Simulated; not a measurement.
# What other settings do to the phonons of KVSe3 (model cell, started as cubic perovskite with V in the octahedra), part 2 of 2

Which inputs matter for the phonons of KVSe3 (model cell, started as cubic perovskite with V in the octahedra), and which break the run?

DFT PBEsol, scalar-relativistic, plane waves, PAW; PAW set soft_1.

So far, highest frequency on the path or at a solved wavevector (cm⁻¹): step 3 (the dispersion) 256.

The structure was built from a prototype and need not be the compound's stable phase.

### Step 4. Test: three SCF iterations

The change under test: three SCF iterations. The ground state may not be reached. Against the base run the input also has no q mesh.

input.yaml reads:

```yaml
crystal:
  lattice:
    - [4.8592117424, 0.0, 0.0]
    - [0.0, 4.8592117424, 0.0]
    - [0.0, 0.0, 4.8592117424]
  atoms:
    - { symbol: K, position: [0.0, 0.0, 0.0] }
    - { symbol: V, position: [0.5, 0.5, 0.5] }
    - { symbol: Se, position: [0.5, 0.5, 0.0] }
    - { symbol: Se, position: [0.5, 0.0, 0.5] }
    - { symbol: Se, position: [0.0, 0.5, 0.5] }
kpoints:
  mp_grid: { grid: [8, 8, 8] }
hamiltonian:
  xc: pbesol
  pseudopotentials: { kind: paw, paw: { folder: soft_1 }, xc_functional: pbe }
scf:
  occupations: { method: methfessel_paxton, width: 0.2 }
  max_iter: 3
output:
  eigenvalues: true
phonons:
  method: dfpt
```

Started as:

```sh
dft run input.yaml --threads 8 --pin off --max-ram 16384MiB --backend cpu --events-out ev --progress --plain --runs-dir out
```

Numbers of over 12 decimals in the logs are rounded to 6 here.

What it wrote:

```text
zone centre: on kpoints.mp_grid the ground state, and the responses unless they are solved on pairs of k-points, stand on 125 of the mesh's 512 k-points, reduced under 8 symmetry operations, with k and −k counted as one. Each operation leaves every solved displacement unchanged or reverses it
Engine: dft, aarch64-unknown-linux-gnu
Pseudopotentials: kind: paw
Pseudopotential: K, paw, valence charge 9, recommended cutoff 420 eV (normal), soft_1/K.paw
Pseudopotential: V, paw, valence charge 13, recommended cutoff 420 eV (normal), soft_1/V.paw
Pseudopotential: Se, paw, valence charge 16, recommended cutoff 420 eV (normal), soft_1/Se.paw
Functional definition: PBEsol
  exchange = pbesol_x
  correlation = pbesol_c
Crystal: 5 atoms, lattice volume = 114.735 Å³
Basis set: ecut = 420 eV, 2205 PW (Γ), exchange–correlation on 72×72×72 points (8 copies of the dense FFT grid, shifted against one another)
Bands: 42, of which v1, the nominal top of the filled ones, is band 35 counted from 1 (34 counted from 0)
Symmetry: 48 space group operations
k-points: 125 of 512 (irreducible under 8 space group operations)
Non-local potential: K, projectors of the file, l = 0: 3, l = 1: 2, l = 2: 2
Non-local potential: V, projectors of the file, l = 0: 3, l = 1: 2, l = 2: 3, l = 3: 1
Non-local potential: Se, projectors of the file, l = 0: 2, l = 1: 2, l = 2: 3, l = 3: 1
PAW form: soft (Blöchl's): semilocal exchange-correlation on the pseudo side does not see the compensation charge
PAW frozen core: K, regenerated for the run's functional, and the local potential with it (the file was generated under x = pbe(κ = 0.804, μ = 0.219515), c = pbe(β = 0.066725))
PAW frozen core: V, regenerated for the run's functional, and the local potential with it (the file was generated under x = pbe(κ = 0.804, μ = 0.219515), c = pbe(β = 0.066725))
PAW frozen core: Se, regenerated for the run's functional, and the local potential with it (the file was generated under x = pbe(κ = 0.804, μ = 0.219515), c = pbe(β = 0.066725))
PAW one-centre angular grid: K, 110 points (default); XC on 64 Gauss nodes
PAW one-centre angular grid: V, 590 points (default); XC on 64 Gauss nodes
PAW one-centre angular grid: Se, 590 points (default); XC on 64 Gauss nodes
Initial density: superposition of atomic densities (chi_scale 0.1, normalization cell, long waves kept (reshape's long-wave potential 0.00 eV rms))
Initial wavefunctions: pseudopotential atomic-orbital guess
Functional: x = pbesol(κ = 0.804, μ = 0.123457), c = pbesol(β = 0.046)
SCF iter   1: F=—  HF=-20681.450052 eV  |F-HF|=—  |Δ(HF+E_count)|=         —  Δρ=1.99e-1  dr2=7.54e1  ethr=3.10e-3  ⟨swp⟩=4.9  Hψ=48299  notcnv=0
preconditioner: auto → Kerker (q_TF=auto, 2.513 Å⁻¹)  [metal: Δε(μ)=0.037 eV  Ē_g=9.270 eV  σ=0.200 eV  W_gap=0.16  n_scr=26 (ndim 8)  ℏωp=19.0 eV  f_vac=0.002  D(μ)=9.28/eV (n_scr^D=92)]
SCF iter   2: F=—  HF=-20678.178319 eV  |F-HF|=—  |Δ(HF+E_count)|=    3.27e0  S|Δr|=    0.00e0  Δρ=7.98e-2  dr2=1.36e1  ethr=3.10e-3  ⟨swp⟩=5.5  Hψ=36458  notcnv=0
SCF iter   3: F=—  HF=-20677.100731 eV  |F-HF|=—  |Δ(HF+E_count)|=    1.08e0  S|Δr|=    0.00e0  Δρ=2.15e-2  dr2=9.73e-1  ethr=3.10e-3  ⟨swp⟩=5.4  Hψ=37464  notcnv=0
Error: did not converge after 3 iterations: dr2 = 9.73e-1 (threshold 1.00e-11), under the density mixer `msr1`, which `scf.mixing.algorithm: auto` chose by the deck's other keys (type `scf.mixing.algorithm: msr1` to keep it); raise `scf.max_iter`, which need not help a stalled SCF, or adjust the mixing (`scf.mixing`) or, under a smearing, its width (`scf.occupations.width`, in either direction: another width is another result); this SCF holds its density and magnetisation to the symmetry operations that it keeps, and cannot end on a state that breaks one of them: if the state sought breaks one, re-run with `crystal.symmetry.detect: [rest of the remark cut]
```

It took 4.6 s on 8 threads of Arm Neoverse V2, shared host; peak memory 0.79 GiB.

The run stopped without converging, so none of its numbers is a property of the system.

The fault put into the input: too few SCF iterations.

### Step 5. Test: response accuracy low

The change under test: response accuracy low. The key sets when the response loops end.

input.yaml, as its differences from that of step 4:

```diff
@@ -18,3 +18,2 @@
   occupations: { method: methfessel_paxton, width: 0.2 }
-  max_iter: 3
 output:
@@ -23 +22,9 @@
   method: dfpt
+  qmesh: [2, 2, 2]
+  temperatures: { t_max: 1000, t_step: 50 }
+  qpath:
+    path:
+      - [[0.0, 0.0, 0.0], [0.0, 0.5, 0.0], [0.5, 0.5, 0.0], [0.0, 0.0, 0.0], [0.5, 0.5, 0.5], [0.0, 0.5, 0.0]]
+      - [[0.5, 0.5, 0.5], [0.5, 0.5, 0.0]]
+    npoints: 10
+  response_accuracy: low
```

What it wrote:

```text
[...]
Crystal: 5 atoms, lattice volume = 114.735 Å³
Basis set: ecut = 420 eV, 2205 PW (Γ), exchange–correlation on 72×72×72 points (8 copies of the dense FFT grid, shifted against one another)
Bands: 42, of which v1, the nominal top of the filled ones, is band 35 counted from 1 (34 counted from 0)
Symmetry: 48 space group operations
k-points: 35 of 512
[...]
SCF iter   1: F=—  HF=-20681.448303 eV  |F-HF|=—  |Δ(HF+E_count)|=         —  Δρ=1.99e-1  dr2=7.56e1  ethr=3.10e-3  ⟨swp⟩=7.3  Hψ=5475  notcnv=0
[...]
SCF iter  14: F=-20677.013862 eV  HF=-20677.013862 eV  |F-HF|=3.64e-12  |Δ(HF+E_count)|=  7.28e-12  S|Δr|=    0.00e0  Δρ=2.86e-8  dr2=1.27e-12  ethr=1.00e-12  ⟨swp⟩=6.2  Hψ=6769  notcnv=0
SCF 1 converged in 14 iterations: F = -20677.013862 eV  dr2 = 1.27e-12
[...]
SCF iter   7: F=-20677.013862 eV  HF=-20677.013862 eV  |F-HF|=0.00e0  |Δ(HF+E_count)|=  3.64e-12  S|Δr|=    0.00e0  Δρ=5.08e-8  dr2=3.90e-12  ethr=1.00e-12  ⟨swp⟩=2.5  Hψ=3076  notcnv=0
SCF 2 converged in 7 iterations: F = -20677.013862 eV  dr2 = 3.90e-12
[...]
SCF converged after 14 iterations
[...]
Free energy (F): -20677.013862 eV
[...]
Internal energy: -20677.022411 eV  (E = F + TS)
E sigma→0 (E₀):  -20677.015999 eV
Entropy (-TS):   0.008548 eV (1.710 meV/atom)
Fermi energy:    8.381485 eV
[...]
--- Band table (eV; the first three rows and the last of 35) ---
  k-point 0: bands = [... 31 lower, 7.2256, 7.4402, 7.4402, 7.4402, 8.2429, 8.2429, 8.2429, 8.6186, ... 3 higher]
  k-point 1: bands = [... 31 lower, 7.0921, 7.4459, 7.5086, 7.7292, 7.7292, 8.4246, 8.4246, 8.6263, ... 3 higher]
  k-point 2: bands = [... 31 lower, 6.6228, 6.8090, 7.4595, 7.8063, 7.8063, 8.6389, 8.8347, 8.8347, ... 3 higher]
  k-point 34: bands = [... 31 lower, 4.5019, 8.8920, 8.8920, 8.8920, 9.1406, 9.1406, 9.1406, 12.0065, ... 3 higher]
[...]
ASR residual: 1.773e-4 → 0.000e0 eV/Å²; symmetrization residual: 9.997e-5 eV/Å²
  ASR residual per site (eV/Å²): 5.05e-5 3.70e-5 1.77e-4 1.77e-4 1.77e-4
[...]
--- Phonons (arbitrary-q DFPT): 4 irreducible q on the 2×2×2 mesh ---
[...]
interpolated dispersion: 62 rows × 15 modes
[...]
```

Elapsed: 3 min, on 8 threads; peak memory 1.9 GiB; 23 min of CPU time.

Numbers from this step:

| Item | Value |
| --- | --- |
| sum-rule residual before enforcement | 1.77e-4 eV/Å² |

Frequencies (cm⁻¹) solved at each irreducible wavevector; negative means imaginary. Frequencies by wavevector, by row:

| q in reciprocal lattice units | star | mode 1 | mode 2 | mode 3 | mode 4 | mode 13 | mode 14 | mode 15 |
| --- | --- | --- | --- | --- | --- | --- | --- | --- |
| 0 0 0 | 1 | -105.7 | -105.7 | -105.7 | 0 | 210.8 | 210.8 | 210.8 |
| 0 0 -0.5 | 3 | -100.3 | -100.3 | 47.8 | 47.8 | 201.7 | 201.7 | 211.5 |
| 0 -0.5 -0.5 | 3 | -99.2 | 40.3 | 62 | 62 | 148.1 | 190.8 | 234.8 |
| -0.5 -0.5 -0.5 | 1 | -80.5 | -80.5 | 40.4 | 40.4 | 146.7 | 146.7 | 256.4 |

Patterns of degenerate modes are one choice out of their space. The modes at Γ (shares of kinetic energy by element, %) (negative means imaginary):

| mode | frequency (cm⁻¹) | symmetry | K % | V % | Se % |
| --- | --- | --- | --- | --- | --- |
| 1 | -105.7 | T1u | 1 | 71 | 28 |
| 2 | -105.7 | T1u | 1 | 71 | 28 |
| 3 | -105.7 | T1u | 1 | 71 | 28 |
| 4 | 0.0 | acoustic | 12 | 16 | 72 |
| 5 | 0.0 | acoustic | 12 | 16 | 72 |
| 6 | 0.0 | acoustic | 12 | 16 | 72 |
| 7 | 64.1 | T2u | 0 | 0 | 100 |
| 8 | 64.1 | T2u | 0 | 0 | 100 |
| 9 | 64.1 | T2u | 0 | 0 | 100 |
| 10 | 107.2 | T1u | 86 | 0 | 14 |
| 11 | 107.2 | T1u | 86 | 0 | 14 |
| 12 | 107.2 | T1u | 86 | 0 | 14 |
| 13 | 210.8 | T1u | 1 | 13 | 86 |
| 14 | 210.8 | T1u | 1 | 13 | 86 |
| 15 | 210.8 | T1u | 1 | 13 | 86 |

With response accuracy low the modes on the same q mesh, paired by rank, move by less than 0.1 cm⁻¹.

### Step 6. Summary of results

```json
{
 "highest optical mode at the zone centre (no LO-TO term), base": "211 cm⁻¹",
 "lowest optical zone-centre mode, base": "-106 cm⁻¹",
 "highest optical mode at the zone centre (no LO-TO term), response accuracy low": "211 cm⁻¹",
 "lowest optical zone-centre mode, response accuracy low": "-106 cm⁻¹"
}
```

With three SCF iterations the run did not converge: too few SCF iterations. With response accuracy low the modes on the same q mesh, paired by rank, move by less than 0.1 cm⁻¹. The base run itself has imaginary modes: it ran to its end, but the structure is not a minimum. With no gap, or one that is small against the smearing, the frequencies hang on the k mesh and the smearing, most of all near Kohn anomalies. The phonon runs are without spin polarisation, although V often carries a moment. The PAW files were made for PBE and serve the other functionals too. A phonon run warned that its eigensolver left some bands unconverged in a pass. The starting cell was built on a prototype and not taken from a measurement, so the phase need not exist. These are harmonic frequencies at zero temperature: anharmonic shifts, linewidths and thermal expansion are left out.

[Logs are printed without paths, hosts, clocks, repeated set-up lines and the standing remarks that a program may print on its own settings, such as how far it seeks lower states.]

[Hosts, paths, dates, database ids (printed as entryN), source tags and the programs' standing remarks are cut or masked in the printed files.]
